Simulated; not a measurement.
**What other settings do to the phonons of ZnBr2 (model cell, started as rutile)**

Wanted: the effect of changed and faulty phonon settings on ZnBr2 (model cell, started as rutile).

Calculated with an electronic-structure code; DFT PBEsol, scalar-relativistic, plane waves, PAW.

This is a report of a sequence of runs, with most program output left out.

The structure was built from a prototype and need not be the compound's stable phase.

## Step 1: The structure

The structure is tetragonal, space group P4_2/mnm (No. 136). The conventional cell has a = 6.378 Å, b = 6.378 Å, c = 3.710 Å, α = 90.00°, β = 90.00°, γ = 90.00°. Nearest to Zn lie 6 Br at 2.52 to 2.80 Å. Br has 3 Zn at 2.52 to 2.80 Å nearest. Farther neighbours and most contacts between anions are not listed.

## Step 2: Phonons on a q mesh

The cell comes from relaxations at this level that are not shown. The mesh has a single point along some directions, so zone-edge points there are not solved. Linear response on a 1×1×2 q mesh gives force constants as far as a supercell of that size would.

The input, input.yaml:

```yaml
crystal:
  lattice:
    - [6.3778174714, 0.0, 0.0]
    - [0.0, 6.3778174714, 0.0]
    - [0.0, 0.0, 3.7095408363]
  atoms:
    - { symbol: Zn, position: [0.0, 0.0, 0.0] }
    - { symbol: Zn, position: [0.5, 0.5, 0.5] }
    - { symbol: Br, position: [0.3103537835, 0.3103537835, 0.0] }
    - { symbol: Br, position: [0.6896462165, 0.6896462165, 0.0] }
    - { symbol: Br, position: [0.8103537835, 0.1896462165, 0.5] }
    - { symbol: Br, position: [0.1896462165, 0.8103537835, 0.5] }
kpoints:
  mp_grid: { grid: [4, 4, 6] }
hamiltonian:
  xc: pbesol
scf:
  occupations: { method: fixed }
output:
  eigenvalues: true
phonons:
  method: dfpt
  dielectric: true
  rigid_motions: translations
  raman: true
  qmesh: [1, 1, 2]
  temperatures: { t_max: 1000, t_step: 50 }
  qpath:
    path:
      - [[0.0, 0.0, 0.0], [0.0, 0.5, 0.0], [0.5, 0.5, 0.0], [0.0, 0.0, 0.0], [0.0, 0.0, 0.5], [0.0, 0.5, 0.5], [0.5, 0.5, 0.5], [0.0, 0.0, 0.5]]
      - [[0.0, 0.5, 0.0], [0.0, 0.5, 0.5]]
      - [[0.5, 0.5, 0.0], [0.5, 0.5, 0.5]]
    npoints: 10
```

The run is started by

```bash
dft run input.yaml --threads 8 --pin off --max-ram 14336MiB --backend cpu --events-out ev --progress --plain --runs-dir out
```

Wall time 3.2 min (8 threads of Intel Xeon 6975P-C (Granite Rapids), shared host); peak memory 3.6 GiB.

This step gave:

* gap on the k-mesh: 1.788 eV
* volume per atom: 25.15 Å³
* sum-rule residual before enforcement: 3.61e-5 eV/Å²
* miss of the charge sum rule: 0.006474 e
* estimated error of the dielectric tensor: 0.02650
* estimated error of the Born charges: 0.03295 e
* point group: 4/mmm
* highest optical mode at the zone centre (no LO-TO term): 194.9 cm⁻¹
* lowest optical zone-centre mode: -46.08 cm⁻¹
* mean high-frequency dielectric constant: 5.016
* largest Born charge (third of the trace): 2.703 e
* top of the zone-centre spectrum with the field: 223.0 cm⁻¹
* lowest mode on the q mesh (acoustic modes at Γ apart): -51.01 cm⁻¹
* highest frequency at a solved wavevector (no LO-TO term at Γ): 205.3 cm⁻¹

Frequencies (cm⁻¹) solved at each irreducible wavevector; negative means imaginary. Frequencies by wavevector, by row:

| q in reciprocal lattice units | star | mode 1 | mode 2 | mode 3 | mode 4 | mode 16 | mode 17 | mode 18 |
| --- | --- | --- | --- | --- | --- | --- | --- | --- |
| 0 0 0 | 1 | -46.1 | -46.1 | -3.4 | 0 | 187.3 | 194.9 | 194.9 |
| 0 0 -0.5 | 1 | -51 | -51 | 50 | 50 | 173.5 | 205.3 | 205.3 |

Symmetry leaves 2 wavevectors to solve. The lowest mode among them, the acoustic zeros apart, lies at q = (0, 0, -0.5) and is imaginary, 51.0i cm⁻¹, so the energy falls along it.

The log warns of the k mesh: “the force constants stand on the 4×4×6 k-mesh, whose period is 9.90 times the interband length at k = (0.0000, 0.0000, 0.0000), direct gap 1.788 eV, under 14: take them and everything formed from them as unconverged”.

## Step 3: Test: a typed displacement of 0.002 Å

The change under test: a typed displacement of 0.002 Å. A short step drowns in force noise and a long one picks up anharmonic terms. Against the base run the input also has finite displacements, to which this key belongs, in place of linear response, in the unit cell and no Raman tensors.

input.yaml, the sections that differ from step 2:

```yaml
phonons:
  method: fd
  dielectric: true
  rigid_motions: translations
  supercell: [1, 1, 1]
  amplitude: 0.002
# crystal, kpoints, hamiltonian, scf, output: as in step 2
```

Wall time 28 s (8 threads); peak memory 1.3 GiB.

This step gave:

```
sum-rule residual before enforcement           : 1.00e-4 eV/Å²
miss of the charge sum rule                    : 0.01772 e
estimated error of the dielectric tensor       : 0.02756
estimated error of the Born charges            : 0.03466 e
mean high-frequency dielectric constant        : 5.014
largest Born charge (third of the trace)       : 2.702 e
top of the zone-centre spectrum with the field : 222.9 cm⁻¹
```

Without the LO-TO term. Patterns of degenerate modes are one choice out of their space. Modes at Γ, with each element's share of the kinetic energy (negative means imaginary):

| mode | frequency (cm⁻¹) | symmetry | Zn % | Br % |
| --- | --- | --- | --- | --- |
| 1 | -46.1 | Eu | 79 | 21 |
| 2 | -46.1 | Eu | 79 | 21 |
| 3 | -3.5 | B1g | 0 | 100 |
| 4 | 0.0 | acoustic | 29 | 71 |
| 5 | 0.0 | acoustic | 29 | 71 |
| 6 | 0.0 | acoustic | 29 | 71 |
| 7 | 60.0 | B1u | 48 | 52 |
| 8 | 76.8 | A2g | 0 | 100 |
| 9 | 85.6 | Eu | 21 | 79 |
| 10 | 85.6 | Eu | 21 | 79 |
| 11 | 88.0 | Eg | 0 | 100 |
| 12 | 88.0 | Eg | 0 | 100 |
| 13 | 150.2 | A1g | 0 | 100 |
| 14 | 164.1 | A2u | 71 | 29 |
| 15 | 170.1 | B1u | 52 | 48 |
| 16 | 187.3 | B2g | 0 | 100 |
| 17 | 194.9 | Eu | 72 | 28 |
| 18 | 194.9 | Eu | 72 | 28 |

Displacements in mode 1 (-46.1 cm⁻¹), the largest set to 1:
```
Zn1  0.00  0.29  0.00
Zn2 -0.96  1.00  0.00
Br3  0.25 -0.30  0.00
Br4  0.25 -0.30  0.00
Br5  0.14 -0.23  0.00
Br6  0.14 -0.23  0.00
```

Displacements in mode 11 (88.0 cm⁻¹), the largest set to 1:
```
Zn1  0.00  0.00  0.00
Zn2  0.00  0.00  0.00
Br3  0.00  0.00 -0.09
Br4  0.00  0.00  0.09
Br5  0.00  0.00  1.00
Br6  0.00  0.00 -1.00
```

With finite displacements and a typed displacement of 0.002 Å in place of linear response, the modes at Γ move by less than 0.1 cm⁻¹.

## Step 4: Test: a path without a q mesh

The change under test: a path without a q mesh. Against the base run the input also has no Raman tensors and a cap on SCF iterations.

input.yaml: that of step 3 with these lines changed.

```diff
@@ -18,2 +18,3 @@
   occupations: { method: fixed }
+  max_iter: 50
 output:
@@ -21,6 +22,5 @@
 phonons:
-  method: fd
+  method: dfpt
   dielectric: true
   rigid_motions: translations
-  supercell: [1, 1, 1]
-  amplitude: 0.002
+  qpath: { path: [[0, 0, 0], [0.5, 0, 0]], npoints: 10 }
```

It took 0.02 s on 8 threads; peak memory 0.13 GiB.

The program refused the input before any cycle.

The program's message: “Error: invalid value for `phonons.qpath`: set with method: dfpt but no qmesh — the dispersion is interpolated from the force constants that qmesh's solves give; without qmesh the run has at most the z …”

The fault put into the input: a path without a q mesh.

## Step 5: Outcome

| Quantity | Value |
| --- | --- |
| highest optical mode at the zone centre (no LO-TO term), base | 195 cm⁻¹ |
| lowest optical zone-centre mode, base | -46.1 cm⁻¹ |
| highest optical mode at the zone centre (no LO-TO term), a typed displacement of 0.002 Å | 195 cm⁻¹ |
| lowest optical zone-centre mode, a typed displacement of 0.002 Å | -46.1 cm⁻¹ |

With finite displacements and a typed displacement of 0.002 Å in place of linear response, the modes at Γ move by less than 0.1 cm⁻¹. With a path without a q mesh the run was refused at the start: a path without a q mesh. The base run itself has imaginary modes: it ran to its end, but the structure is not a minimum. With the field response the log warns that the k mesh is coarse for the force constants too, so the frequencies may not be converged. The q mesh is too sparse to interpolate, so only the solved wavevectors are given. The program warns that the interpolation holds no quadrupole term, so branches close to Γ can be off in this crystal. The starting cell was built on a prototype and not taken from a measurement, so the phase need not exist. These are harmonic frequencies at zero temperature: anharmonic shifts, linewidths and thermal expansion are left out.

[Logs are printed without paths, hosts, clocks, repeated set-up lines and the standing remarks that a program may print on its own settings, such as how far it seeks lower states.]

[Hosts, paths, dates, database ids (printed as entryN), source tags and the programs' standing remarks are cut or masked in the printed files.]
